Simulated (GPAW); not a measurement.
**STM contrast on 1T-PbSSe monolayer**

Aim: Tersoff-Hamann images of 1T-PbSSe monolayer at several biases.

Program: GPAW 26.7.0. Level of theory: GPAW, PAW setups; layer in a repeated cell with vacuum, relaxation of atoms and in-plane cell, in the first sound run; inputs show where later runs differ. Results are calculated unless marked as measured.

This is a report of a sequence of runs, with most program output left out.

## Step 1: The starting structure

The cell holds 3 atoms: 1 Se, 1 Pb and 1 S. Cell: a = 3.521 Å, b = 3.521 Å, c = 16.759 Å, α = 90.0°, β = 90.0°, γ = 120.0°. Vacuum lies along c.

## Step 2: Relaxing the atoms

Forces are removed first; all later runs use this geometry.

run.py reads:

```python
import json
import numpy as np
from ase import Atoms
from ase.filters import FrechetCellFilter
from ase.optimize import BFGS
from gpaw import GPAW, PW

slab = Atoms(
    ['Se', 'Pb', 'S'],
    positions=[
        [1.76030, 1.01631, 7.00000],
        [0.00000, 0.00000, 8.51315],
        [-0.00000, 2.03261, 9.75892]],
    cell=[[3.52059, 0.0, 0.0], [-1.7603, 3.04892, 0.0], [0.0, 0.0, 16.7589]],
    pbc=[True, True, True])

slab.calc = GPAW(mode=PW(600), xc='PBE', kpts={'size': (9, 9, 1), 'gamma': True},
                 occupations={'name': 'fermi-dirac', 'width': 0.05}, nbands='200%',
                 convergence={'density': 1e-05}, maxiter=200,
                 symmetry={'tolerance': 1e-3}, txt='slab.txt')
result = {}
# The in-plane cell is free; stress needs a cell that repeats along all three vectors
path = []
opt = BFGS(FrechetCellFilter(slab, mask=[1, 1, 0, 0, 0, 1]), maxstep=0.2)
opt.attach(lambda: path.append((slab.get_potential_energy(), slab.positions.tolist(), slab.get_forces().tolist())))
result['relaxed'] = bool(opt.run(fmax=0.02, steps=45))
result['path'] = path
result['cell'] = slab.cell.tolist()
print('in-plane lattice', slab.cell.cellpar().round(4)[[0, 1, 5]])
energy = slab.get_potential_energy()
fermi = slab.calc.get_fermi_level()
v = slab.calc.get_electrostatic_potential().mean((0, 1)) - fermi
n = slab.calc.get_pseudo_density().mean((0, 1))
L = slab.cell[2, 2]
z = np.arange(len(v)) * L / len(v)
low, high = slab.positions[:, 2].min(), slab.positions[:, 2].max()
below, above = np.interp([low - 4.8, high + 4.8], z, v)
slopes = [np.interp(x, z, np.gradient(v, z)) for x in (low - 4.8, high + 4.8)]
eps = np.array([[slab.calc.get_eigenvalues(k, s) for k in range(len(slab.calc.get_ibz_k_points()))]
                for s in range(slab.calc.get_number_of_spins())]) - fermi
top, bottom = eps[eps < 0].max(), eps[eps > 0].min()
dipole = slab.get_dipole_moment()[2]
print(f'energy {energy:.4f} eV, Fermi level {fermi:.4f} eV, dipole {dipole:.5f} e A')
print(f'potential 4.8 A off the faces, from the Fermi level: lower {below:.4f} eV, upper {above:.4f} eV')
print(f'slope of the potential there: lower {slopes[0]:.5f}, upper {slopes[1]:.5f} eV/A')
print(f'nearest levels on the mesh: {top:.4f} and {bottom:.4f} eV')
print('magnetic moment', round(slab.get_magnetic_moment(), 3))
result.update(energy=energy, fermi=fermi, dipole=dipole, below=below, above=above, slopes=slopes, edges=[top, bottom],
              z=z.tolist(), v=v.tolist(), n=n.tolist(), positions=slab.positions.tolist(),
              forces=slab.get_forces(apply_constraint=False).tolist(), moments=slab.get_magnetic_moments().tolist())
json.dump(result, open('result.json', 'w'))
```

On the command line:

```
> OMP_NUM_THREADS=1 OPENBLAS_NUM_THREADS=1 python run.py
```

The job ended after 7.5 min (1 thread of Arm Neoverse V2, shared host; peak memory 0.39 GiB).

This step gave:

```
dipole along the normal                    : -0.03853 e·Å
levels nearest the Fermi level on the mesh : -0.1616, 0.1630 eV from the Fermi level
```

Table of electrostatic potential energy of an electron (without an applied field's), less the Fermi level, planar mean by z:

```csv
z (Å),"electrostatic potential energy of an electron (without an applied field's), less the Fermi level, planar mean (eV)"
0.0,6.08
0.5,6.06
1.0,6.05
1.5,6.03
2.0,6.02
2.5,6.00
3.0,5.98
3.5,5.97
4.0,5.94
4.5,5.89
5.0,5.73
5.5,5.06
6.0,2.20
6.5,-7.49
7.0,-10.5
7.5,-2.74
8.0,-8.07
8.5,-16.1
9.0,-7.27
9.5,-4.12
10.0,-10.6
10.5,-0.698
11.0,4.67
11.5,5.90
12.0,6.15
12.5,6.20
13.0,6.19
13.5,6.18
14.0,6.16
14.5,6.15
15.0,6.13
15.5,6.12
16.0,6.10
16.5,6.09
```

The pseudo valence density, planar mean by z:

z (Å), pseudo valence density, planar mean (e/Å³) and a bar:
```
        3      0.000 
        4      0.000 
        5      0.010 #
        6      0.157 ##########
        7      0.252 ################
        8      0.484 ##############################
        9      0.472 #############################
       10      0.273 #################
       11      0.081 #####
       12      0.004 
       13      0.000 
       14      0.000
```

The relaxation lowered the energy of the cell by 2.49 eV (energies extrapolated to zero smearing; the optimiser's log prints free energies). The largest force left on a free atom is 0.0047 eV/Å.

## Step 3: Plane waves, PBE

The work function is the vacuum plateau of the electrostatic potential less the Fermi level; a dipole layer lets the two faces have plateaus of their own.

This step: GPAW, PAW setups; slab in vacuum (GPAW 26.7.0).

The cell differs from the one that the last finished run ended in (c 16.759 → 17.209 Å).

run.py reads:

```python
import json
import numpy as np
from ase import Atoms
from ase.dft.stm import STM
from gpaw import GPAW, PW

slab = Atoms(
    ['Se', 'Pb', 'S'],
    positions=[
        [1.96132, 1.13237, 7.00000],
        [-0.00000, 0.00000, 8.68540],
        [0.00000, 2.26472, 10.20889]],
    cell=[[3.92262, 0.0, 0.0], [-1.96131, 3.39709, 0.0], [0.0, 0.0, 17.2089]],
    pbc=[True, True, False])

slab.calc = GPAW(mode=PW(400), xc='PBE', kpts={'size': (9, 9, 1), 'gamma': True},
                 occupations={'name': 'fermi-dirac', 'width': 0.05}, nbands='200%',
                 convergence={'density': 1e-05}, maxiter=200,
                 poissonsolver={'dipolelayer': 'xy'},
                 symmetry={'tolerance': 1e-3}, txt='slab.txt')
result = {}
energy = slab.get_potential_energy()
fermi = slab.calc.get_fermi_level()
v = slab.calc.get_electrostatic_potential().mean((0, 1)) - fermi
n = slab.calc.get_pseudo_density().mean((0, 1))
L = slab.cell[2, 2]
z = np.arange(len(v)) * L / len(v)
low, high = slab.positions[:, 2].min(), slab.positions[:, 2].max()
below, above = np.interp([low - 4.8, high + 4.8], z, v)
slopes = [np.interp(x, z, np.gradient(v, z)) for x in (low - 4.8, high + 4.8)]
eps = np.array([[slab.calc.get_eigenvalues(k, s) for k in range(len(slab.calc.get_ibz_k_points()))]
                for s in range(slab.calc.get_number_of_spins())]) - fermi
top, bottom = eps[eps < 0].max(), eps[eps > 0].min()
dipole = slab.get_dipole_moment()[2]
print(f'energy {energy:.4f} eV, Fermi level {fermi:.4f} eV, dipole {dipole:.5f} e A')
print(f'potential 4.8 A off the faces, from the Fermi level: lower {below:.4f} eV, upper {above:.4f} eV')
print(f'slope of the potential there: lower {slopes[0]:.5f}, upper {slopes[1]:.5f} eV/A')
print(f'nearest levels on the mesh: {top:.4f} and {bottom:.4f} eV')
print('magnetic moment', round(slab.get_magnetic_moment(), 3))
result.update(energy=energy, fermi=fermi, dipole=dipole, below=below, above=above, slopes=slopes, edges=[top, bottom],
              z=z.tolist(), v=v.tolist(), n=n.tolist(), positions=slab.positions.tolist(),
              forces=slab.get_forces(apply_constraint=False).tolist(), moments=slab.get_magnetic_moments().tolist())

# Images need the states of the whole zone, up to time reversal
slab.calc = slab.calc.fixed_density(symmetry={'point_group': False}, txt='states.txt', nbands='260%',
                                    convergence={'bands': 'CBM+0.8'})
stm = STM(slab)
result['stm'] = []
for bias in [-0.5, 0.5]:
    height = high + 3.5
    current = stm.get_averaged_current(bias, height)
    x, y, h = stm.scan(bias, current)
    i, f = divmod(height / L * stm.ldos.shape[2], 1)
    I = abs((1 - f) * stm.ldos[:, :, int(i)] + f * stm.ldos[:, :, int(i) + 1])
    print(f'bias {bias} V: mean current at 3.5 A {current:.4e}, corrugation {np.ptp(h):.4f} A')
    result['stm'].append(dict(bias=bias, current=current, h=(h - high).tolist(), I=I.tolist()))
json.dump(result, open('result.json', 'w'))
```

Run time: 69 s. Hardware: 1 thread; peak memory 0.37 GiB.

Numbers from this step:

| Quantity | Value |
| --- | --- |
| dipole along the normal | -0.02659 e·Å |
| levels nearest the Fermi level on the mesh | -0.1613, 0.1625 eV from the Fermi level |
| upper work function | 6.264 eV |
| lower work function | 5.902 eV |
| corrugation -0.5 | 0.1131 Å |
| corrugation 0.5 | 0.4768 Å |

Electrostatic potential energy of an electron (without an applied field's), less the Fermi level, planar mean against z:

```csv
z (Å),"electrostatic potential energy of an electron (without an applied field's), less the Fermi level, planar mean (eV)"
0.0,6.08
0.5,5.90
1.0,5.90
1.5,5.90
2.0,5.90
2.5,5.90
3.0,5.90
3.5,5.90
4.0,5.90
4.5,5.88
5.0,5.80
5.5,5.44
6.0,3.86
6.5,-2.40
7.0,-12.7
7.5,-4.63
8.0,-4.33
8.5,-14.5
9.0,-11.9
9.5,-3.66
10.0,-8.68
10.5,-5.41
11.0,3.27
11.5,5.62
12.0,6.13
12.5,6.23
13.0,6.26
13.5,6.26
14.0,6.26
14.5,6.26
15.0,6.26
15.5,6.26
16.0,6.26
16.5,6.26
17.0,6.19
```

Pseudo valence density, planar mean against z:

```csv
z (Å),"pseudo valence density, planar mean (e/Å³)"
3,1.3e-5
4,2.8e-4
5,0.00529
6,0.0942
7,0.184
8,0.364
9,0.674
10,0.315
11,0.141
12,0.00746
13,3.5e-4
14,1.6e-5
```

Tip height over the top atom over a1 and a2. Sample bias -0.5 V, constant current at the mean current 3.5 Å over the top atom.

Ten even steps from '_' (3.43 Å) to '@' (3.54 Å):
```
__..--==**##%%%%%%%%%%%%%%%%##**==--..__
..--==++##%%%%%%@@@@@@%%%%%%##++==--..__
--==++**##%%@@@@@@@@@@@@%%##**++==--....
==**####%%%%@@@@@@@@@@%%%%####**==--::--
++##%%%%%%@@@@%%%%@@@@%%%%%%##++========
**%%%%@@@@@@%%%%%%@@@@@@%%%%**====++====
##%%%%@@@@%%%%%%%%@@@@%%%%##++==++++==++
%%%%@@@@@@%%%%%%@@@@@@%%%%##++======++##
##%%@@@@@@@@@@@@@@@@%%####**========**##
##%%@@@@@@@@@@@@@@%%####**++------++**##
##%%%%@@%%%%@@%%%%####**++--::::--++**##
%%%%%%%%%%%%%%%%%%##**++--::::::--++**##
##%%%%####%%%%####**++--::::::::--++**##
**####**####**++++==--::::::::::--==++++
++**++++**++========--::::::::--========
==============++====----------====++====
----------==++++====++++++++====++++==--
........::======++**********++======::..
______..--====++############++====--..__
____..--==++**##%%######%%##**++==--..__
```
Columns: a1 from 0 to 0.95; rows upwards: a2 from 0 to 0.95.

Local density of states summed over the bias window over a1 and a2. Sample bias -0.5 V, constant height 3.5 Å over the top atom.

Values in units of 1e-7 arbitrary, 12 rows by 16 columns, each cell a mean:
```
4.1 4.4 4.6 4.8 5.1 5.2 5.3 5.3 5.3 5.2 5.2 5.0 4.7 4.5 4.3 4.0
4.4 4.6 4.8 5.0 5.2 5.3 5.4 5.4 5.4 5.3 5.1 4.9 4.7 4.5 4.2 4.1
4.7 5.0 5.1 5.2 5.3 5.3 5.3 5.3 5.3 5.3 5.2 5.0 4.7 4.4 4.4 4.4
5.0 5.2 5.3 5.3 5.3 5.3 5.3 5.3 5.3 5.3 5.2 4.9 4.5 4.6 4.6 4.6
5.1 5.3 5.4 5.4 5.3 5.3 5.4 5.4 5.3 5.2 5.0 4.7 4.5 4.5 4.6 4.8
5.0 5.3 5.4 5.4 5.3 5.3 5.4 5.3 5.0 5.0 4.8 4.5 4.4 4.5 4.8 4.9
5.1 5.2 5.3 5.3 5.3 5.3 5.2 5.1 4.9 4.7 4.4 4.3 4.3 4.5 4.8 5.0
5.0 5.1 5.1 5.1 5.1 5.1 4.9 4.8 4.6 4.4 4.3 4.3 4.3 4.5 4.7 4.9
4.8 4.8 4.8 4.8 4.8 4.6 4.6 4.5 4.3 4.3 4.3 4.3 4.3 4.5 4.5 4.6
4.4 4.5 4.5 4.4 4.5 4.6 4.6 4.5 4.5 4.5 4.5 4.5 4.5 4.6 4.6 4.4
4.1 4.2 4.1 4.2 4.5 4.6 4.6 4.8 4.9 4.9 4.8 4.6 4.5 4.5 4.3 4.1
4.0 4.0 4.1 4.4 4.6 4.8 5.0 5.0 5.0 5.0 5.0 4.8 4.6 4.4 4.2 4.0
```
Columns: a1 from 0 to 0.95; rows upwards: a2 from 0 to 0.95.

Tip height over the top atom over a1 and a2. Sample bias 0.5 V, constant current at the mean current 3.5 Å over the top atom.

Ten even steps from '_' (3.15 Å) to '@' (3.62 Å):
```
__..::--==**####%%%%%%%%####**==--::..__
..::--==++**##%%%%%%%%%%##**++==--::....
----==++**####%%%%%%%%####**++==----::::
====++**######%%%%%%######**++====------
++****######%%%%%%%%######****++++++++++
**########%%%%%%%%%%########************
####%%%%%%%%%%%%%%%%%%%%################
%%%%%%%%%%%%%%%%%%%%%%%%%%%%%%%%##%%%%%%
%%%%%%%%%%%%%%%%%%%%%%%%%%%%%%%%%%%%%%%%
%%%%%%%%######%%%%%%%%@@@@@@@@@@@@@@@@@@
%%%%%%########%%%%%%@@@@@@@@@@@@@@@@@@@@
%%##############%%%%@@@@@@@@@@@@@@@@@@%%
####********####%%%%@@@@@@@@@@@@@@@@%%%%
****++++++****##%%%%@@@@@@@@@@@@@@%%%%##
++========++**##%%%%@@@@@@@@@@@@%%%%##**
==------==++**####%%@@@@@@@@@@%%####**++
--::::----++**##%%%%@@@@@@@@%%%%##**++--
......::--++**##%%%%@@@@@@%%%%##**++--::
____..::--++**##%%%%@@@@%%%%##**++--::..
____..--==++**##%%%%%%%%%%##**++==--..__
```
Columns: a1 from 0 to 0.95; rows upwards: a2 from 0 to 0.95.

Local density of states summed over the bias window over a1 and a2. Sample bias 0.5 V, constant height 3.5 Å over the top atom.

Ten even steps from '0' (0.27 × 1e-6 arbitrary) to '9' (1.10 × 1e-6 arbitrary):
```
00123456777765432100
01234567777765432100
12344567777654432111
23445667776654432222
44556677776655443333
55666777776665554445
66777777777766665566
77777777777777776777
87777777777888888888
87776667778889999988
87766667788999999998
76655566788999999988
65544556789999999987
54444456789999999876
43333456789999998765
22222345689999986543
11112345789999875432
00012346788988764321
00012356788887653210
00012456788876542100
```
Columns: a1 from 0 to 0.95; rows upwards: a2 from 0 to 0.95.

The potential is flat to 1.4e-4 eV/Å where it is read, so the vacuum is wide enough.

## Step 4: A changed run

One more run, with changed settings.

run.py reads:

```python
import json
import numpy as np
from ase import Atoms
from gpaw import GPAW, PW

slab = Atoms(
    ['Se', 'Pb', 'S'],
    positions=[
        [1.96132, 1.13237, 7.00000],
        [-0.00000, 0.00000, 8.68540],
        [0.00000, 2.26472, 10.20889]],
    cell=[[3.92262, 0.0, 0.0], [-1.96131, 3.39709, 0.0], [0.0, 0.0, 17.2089]],
    pbc=[True, True, False])

slab.calc = GPAW(mode=PW(400), xc='PBE', kpts={'size': (9, 9, 1), 'gamma': True},
                 occupations={'name': 'fermi-dirac', 'width': 0.05}, nbands='200%',
                 convergence={'density': 1e-05}, maxiter=75,
                 poissonsolver={'dipolelayer': 'xy'},
                 symmetry={'tolerance': 1e-3}, txt='slab.txt')
result = {}
energy = slab.get_potential_energy()
fermi = slab.calc.get_fermi_level()
v = slab.calc.get_electrostatic_potential().mean((0, 1)) - fermi
n = slab.calc.get_pseudo_density().mean((0, 1))
L = slab.cell[2, 2]
z = np.arange(len(v)) * L / len(v)
low, high = slab.positions[:, 2].min(), slab.positions[:, 2].max()
below, above = np.interp([low - 1.0, high + 1.0], z, v)
slopes = [np.interp(x, z, np.gradient(v, z)) for x in (low - 1.0, high + 1.0)]
eps = np.array([[slab.calc.get_eigenvalues(k, s) for k in range(len(slab.calc.get_ibz_k_points()))]
                for s in range(slab.calc.get_number_of_spins())]) - fermi
top, bottom = eps[eps < 0].max(), eps[eps > 0].min()
dipole = slab.get_dipole_moment()[2]
print(f'energy {energy:.4f} eV, Fermi level {fermi:.4f} eV, dipole {dipole:.5f} e A')
print(f'potential 1.0 A off the faces, from the Fermi level: lower {below:.4f} eV, upper {above:.4f} eV')
print(f'slope of the potential there: lower {slopes[0]:.5f}, upper {slopes[1]:.5f} eV/A')
print(f'nearest levels on the mesh: {top:.4f} and {bottom:.4f} eV')
print('magnetic moment', round(slab.get_magnetic_moment(), 3))
result.update(energy=energy, fermi=fermi, dipole=dipole, below=below, above=above, slopes=slopes, edges=[top, bottom],
              z=z.tolist(), v=v.tolist(), n=n.tolist(), positions=slab.positions.tolist(),
              forces=slab.get_forces(apply_constraint=False).tolist(), moments=slab.get_magnetic_moments().tolist())
json.dump(result, open('result.json', 'w'))
```

Wall time 19 s (1 thread); peak memory 0.2 GiB.

The run finished. A setting was moved off its sound value on purpose, so it serves as a test and not as the result.

The fault put into the input: the potential probed 1 A off the face (probe = 1.0).

## Step 5: Results

```
work function, upper and lower face : 6.264 and 5.902 eV
dipole along the normal             : -0.0266 e Å
corrugation at -0.5 V               : 0.113 Å
corrugation at 0.5 V                : 0.477 Å
```

What this shows: The corrugation at constant current is largest at 0.5 V, where the tip height varies by 0.48 Å over the cell. Negative sample bias images filled states, positive bias empty ones. The two faces differ by 0.36 eV, the step that the slab's dipole makes (e p/(ε0 A) gives 0.36 eV), so the dipole layer is needed. The images are of Tersoff-Hamann type: an s-wave tip, no tip-sample forces, heights closer than in a microscope. The starting lattice was a guess from atomic radii; the relaxation moved it by 11 %. The relaxation of atoms and cell ran in a fully periodic cell without the dipole layer, so the atoms of this polar layer felt a small spurious field. The layer's cell and atoms come from the relaxation; spin-orbit coupling and temperature are left out.

[Logs are printed without paths, hosts, clocks, repeated set-up lines and the standing remarks that a program may print on its own settings, such as how far it seeks lower states.]

[Hosts, paths, dates, database ids (printed as entryN), source tags and the programs' standing remarks are cut or masked in the printed files.]
